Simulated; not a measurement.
# GaN (honeycomb monolayer): band gap by G0W0 on PBEsol

Aim: the quasiparticle gap of GaN (honeycomb monolayer), starting from PBEsol.

Method: PBEsol, then G0W0 on it, plane waves, PAW.

Most raw output is cut from this account.

## Step 1: Set-up

The cell holds 2 atoms: 1 Ga and 1 N. Cell: a = 3.179 Å, b = 3.179 Å, c = 23.200 Å, α = 90.0°, β = 90.0°, γ = 120.0°. Vacuum lies along c.

The structure was relaxed with PBEsol-D3(BJ). The runs that relaxed it are not among those shown. The Coulomb interaction is cut off across the vacuum.

## Step 2: The PBEsol band structure

Levels along a band path, at the cheap level, show where the edges lie and whether the meshes to come will hold them.

This step: DFT, PBEsol, plane waves, PAW; PAW set soft_1.

The input, input.yaml:

```yaml
crystal:
  lattice:
    - [3.1787519589, 0.0, 0.0]
    - [-1.5893759795, 2.7528799488, 0.0]
    - [0.0, 0.0, 23.2]
  atoms:
    - { symbol: Ga, position: [0.3333333333, 0.6666666667, 0.5] }
    - { symbol: "N", position: [0.6666666667, 0.3333333333, 0.5] }
  periodic: [true, true, false]
kpoints:
  mp_grid: { grid: [9, 9, 1] }
  band_path:
    path:
      - [0, 0, 0]
      - [0.5, 0, 0]
      - [0.3333333333333, 0.3333333333333, 0]
      - [0, 0, 0]
    npoints: 10
hamiltonian:
  xc: pbesol
  pseudopotentials: { kind: paw, paw: { folder: soft_1 }, xc_functional: pbe }
scf:
  occupations: { method: fermi_dirac, width: 0.02 }
  n_extra_bands: 4
output:
  eigenvalues: true
  write_density: true
  write_potential: true
  elf: true
  volumetric_format: npy
```

The run is started by

```bash
$ dft run input.yaml --threads 8 --pin off --max-ram 17510MiB --backend cpu --events-out ev --progress --plain --runs-dir out
```

Run time: 1.5 s. Hardware: 8 threads of Arm Neoverse V1, shared host; peak memory 0.5 GiB; 9.3 s of CPU time.

Numbers from this step:

```
filled bands                    : 9
gap                             : 2.353 eV
valence top at                  : K
conduction bottom at            : Γ
least direct gap                : 2.589 eV
cell height                     : 23.2 Å
thickness between outer atoms   : 0 Å
ionisation potential (top face) : 5.390 eV
electron affinity (top face)    : 3.037 eV
```

The gap is indirect, with the least direct gap 0.24 eV higher.

Electronic bands along the path, in eV, zero at the top of the highest nominally filled band:

| point | band 6 | band 7 | band 8 | band 9 | band 10 | band 11 | band 12 | band 13 |
| --- | --- | --- | --- | --- | --- | --- | --- | --- |
| Γ | -12.39 | -2.69 | -0.24 | -0.24 | 2.35 | 4.93 | 5.32 | 6.03 |
| halfway | -12.04 | -3.51 | -1.74 | -1.26 | 4.33 | 5.49 | 6.64 | 6.96 |
| M | -11.20 | -6.20 | -2.12 | -0.36 | 4.80 | 5.39 | 8.42 | 9.46 |
| halfway | -11.03 | -5.98 | -3.24 | -0.20 | 4.97 | 6.62 | 8.67 | 9.39 |
| K | -10.81 | -5.63 | -4.41 | 0.00 | 5.13 | 7.62 | 8.93 | 9.46 |
| halfway | -11.89 | -3.90 | -1.96 | -1.46 | 4.92 | 5.53 | 7.14 | 7.29 |
| Γ | -12.39 | -2.69 | -0.24 | -0.24 | 2.35 | 4.93 | 5.32 | 6.03 |

Valence density in the ca plane at fractional y = 0.333, with atoms of N within 0.2 Å of it. It is the smooth field of the valence electrons, not physical close to the nuclei.

Ten steps, logarithmic in the rise over the least value, from '0' (0.0 e/Å³) to '9' (3.4 e/Å³), each cell a mean:
```
00000000000000000013567653100000000000000000
00000000000000000014689864200000000000000000
00000000000000000024799974200000000000000000
00000000000000000013689864200000000000000000
00000000000000000013467653100000000000000000
00000000000000000012355542100000000000000000
00000000000000000012345532100000000000000000
00000000000000000012455542100000000000000000
```
Columns run along c (16.0 Å, from fractional 0.16 to 0.84 of the cell), rows up along a (3.2 Å). Atoms in or near the plane, at fractional coordinates: N at (0.50, 0.67).

ELF in the ca plane at fractional y = 0.333, with atoms of N within 0.2 Å of it. It is the smooth field of the valence electrons, not physical close to the nuclei.

Ten even steps from '0' (0.00) to '9' (0.82), each cell a mean:
```
00000000000000000135789875310000000000000000
00000000000000001257996897521000000000000000
00000000000000001358972698531000000000000000
00000000000000001247997997521000000000000000
00000000000000000135678875310000000000000000
00000000000000000012333332100000000000000000
00000000000000000011222221100000000000000000
00000000000000000012333332100000000000000000
```
Columns run along c (16.0 Å, from fractional 0.16 to 0.84 of the cell), rows up along a (3.2 Å). Atoms in or near the plane, at fractional coordinates: N at (0.50, 0.67).

## Step 3: G0W0 on the 6×6×1 mesh

Now the one-shot GW correction: screening in the RPA, then the self-energy of the levels asked for. This step takes PAW set soft_1 files.

This step: G0W0 on PBEsol, plane waves, PAW; PAW set soft_1.

input.yaml, the sections that differ from step 2:

```yaml
kpoints:
  mp_grid: { grid: [6, 6, 1] }
scf:
  occupations: { method: fixed }
  convergence: { dr2_threshold: 1.0e-10 }
gw:
  n_empty_bands: 299
  ecut_chi: 75.0
  qp_bands: [v2, c2]
  qp_kpoints: band_edges
  screening: { model: contour_deformation }
# crystal, hamiltonian: as in step 2
# output: removed
```

Run time: 35 s. Hardware: 8 threads; peak memory 2.9 GiB.

Numbers from this step:

- bands summed: 308
- plane waves in the screening matrix: 297
- q-points in the mesh: 36
- G0W0 gap on the mesh: 4.410 eV
- k of the valence top: 0.3333, 0.3333, 0
- k of the conduction bottom: 0, 0, 0
- starting gap on the mesh: 2.351 eV
- Z at the valence top: 0.7388
- Z at the conduction bottom: 0.8072
- least direct G0W0 gap on the computed points: 4.646 eV

The gap on the mesh goes from 2.35 eV to 4.41 eV, a correction of +2.06 eV. Between the two edge states, bare exchange in place of the xc potential would open the gap by 7.95 eV, and correlation takes back 5.89 eV.

Limits: finite bands, cutoff and mesh; coarse mesh for a sheet; no spin-orbit coupling. v1 is the top filled band, c1 the lowest empty one. The levels before and after the correction (eV, zero at the valence-band top of each column):

```
           conduction bottom  valence top
Kohn-Sham               2.35         0.00
     G0W0               4.41         0.00
```

```
                        level  occupation  energy (eV)
Kohn-Sham             Γ v2-v1           2       -0.235
Kohn-Sham                Γ c1           0        2.351
Kohn-Sham                Γ c2           0        4.926
Kohn-Sham  (0.333 0.333 0) v2           2       -4.406
Kohn-Sham  (0.333 0.333 0) v1           2        0.000
Kohn-Sham  (0.333 0.333 0) c1           0        5.124
Kohn-Sham  (0.333 0.333 0) c2           0        7.622
     G0W0             Γ v2-v1           2       -0.236
     G0W0                Γ c1           0        4.410
     G0W0                Γ c2           0        6.376
     G0W0  (0.333 0.333 0) v2           2       -4.486
     G0W0  (0.333 0.333 0) v1           2        0.000
     G0W0  (0.333 0.333 0) c1           0        7.143
     G0W0  (0.333 0.333 0) c2           0       10.035
```

How the two edges are built up, in eV (the quasiparticle level is the starting level plus Σx plus Σc less Vxc):

```csv
run,edge,start,Σx,Σc,Vxc,Z,QP
G0W0,valence top,-5.38,-21.17,3.04,-17.16,0.74,-6.35
G0W0,conduction bottom,-3.03,-8.54,-2.84,-12.48,0.81,-1.94
```

## Step 4: Spin-orbit coupling

Spin-orbit coupling can split or shift the edges; a non-collinear run measures by how much.

This step: DFT, PBEsol with spin-orbit coupling, plane waves, PAW; PAW set soft_1.

The input, input.yaml:

```yaml
crystal:
  lattice:
    - [3.1787519589, 0.0, 0.0]
    - [-1.5893759795, 2.7528799488, 0.0]
    - [0.0, 0.0, 23.2]
  atoms:
    - { symbol: Ga, position: [0.3333333333, 0.6666666667, 0.5] }
    - { symbol: "N", position: [0.6666666667, 0.3333333333, 0.5] }
  periodic: [true, true, false]
kpoints:
  mp_grid: { grid: [9, 9, 1] }
  band_path:
    path: [[0.0, 0.0, 0.0], [0.5, 0.0, 0.0], [0.3333333333, 0.3333333333, 0.0]]
    npoints: 1
hamiltonian:
  xc: pbesol
  pseudopotentials: { kind: paw_fr, paw: { folder: soft_1 }, xc_functional: pbe }
scf:
  occupations: { method: fixed }
  n_extra_bands: 8
magnetization:
  noncollinear: true
  spin_orbit: true
output:
  eigenvalues: true
```

It took 4 s on 8 threads; peak memory 1.1 GiB; 27 s of CPU time.

This step gave:

```yaml
gap: 2.349 eV
valence_top_at: K
conduction_bottom_at: Γ
least_direct_gap: 2.585 eV
cell_height: 23.2 Å
thickness_between_outer_atoms: 0 Å
ionisation_potential_top_face: 5.386 eV
electron_affinity_top_face: 3.036 eV
```

The gap is that of PBEsol.

With spin-orbit coupling the PBEsol gap goes from 2.353 eV to 2.349 eV, a change of −0.004 eV, read at the same corners and edge points and on the mesh. Added to the G0W0 gap, 4.410 eV, it gives 4.406 eV.

## Step 5: Summary of results

| Property | Result |
| --- | --- |
| PBEsol gap | 2.35 eV, indirect |
| G0W0 gap on the mesh | 4.41 eV, from k = (0.333, 0.333, 0.000) to k = Γ |
| with the spin-orbit change | 4.41 eV |
| GW settings | 6×6×1 mesh, 299 empty bands, screening to 75 eV, PAW set soft_1 files |
| known limits | not at the basis limit; coarse mesh for a sheet |

**Reading.** G0W0 changes the gap by +2.06 eV, from 2.35 eV to 4.41 eV on the mesh: the valence edge shifts by −0.97 eV and the conduction edge by +1.09 eV on the run's own scale; in a sheet such absolute shifts are far from their band limit. Z is 0.74 and 0.81 at the edges, as usual for well-defined quasiparticles. The GW step took 35 s, about 23 times the 1.5 s of the PBEsol step. The run is at finite bands, cutoff and mesh; with a second rung (130 bands and 41 eV gave 4.27 eV, 308 bands and 75 eV 4.41 eV), a line in one over the bands estimates the limit at 4.51 eV on this mesh. The mesh in the plane is coarse for a sheet; gap and any exciton binding can still move on denser ones.

[Paths, hosts, dates, memory and timing lines, banners, echoed tables and standing remarks are left out of the program output.]

[Logs are printed without paths, hosts, clocks, repeated set-up lines and the standing remarks that a program may print on its own settings, such as how far it seeks lower states.]

[Runs of the session that timed out or met a known fault of the program may be left out.]

[Cells called generated may have been cut or substituted from an entry of the Crystallography Open Database or the Materials Project.]

[Hosts, paths, dates, database ids (printed as entryN), source tags and the programs' standing remarks are cut or masked in the printed files.]
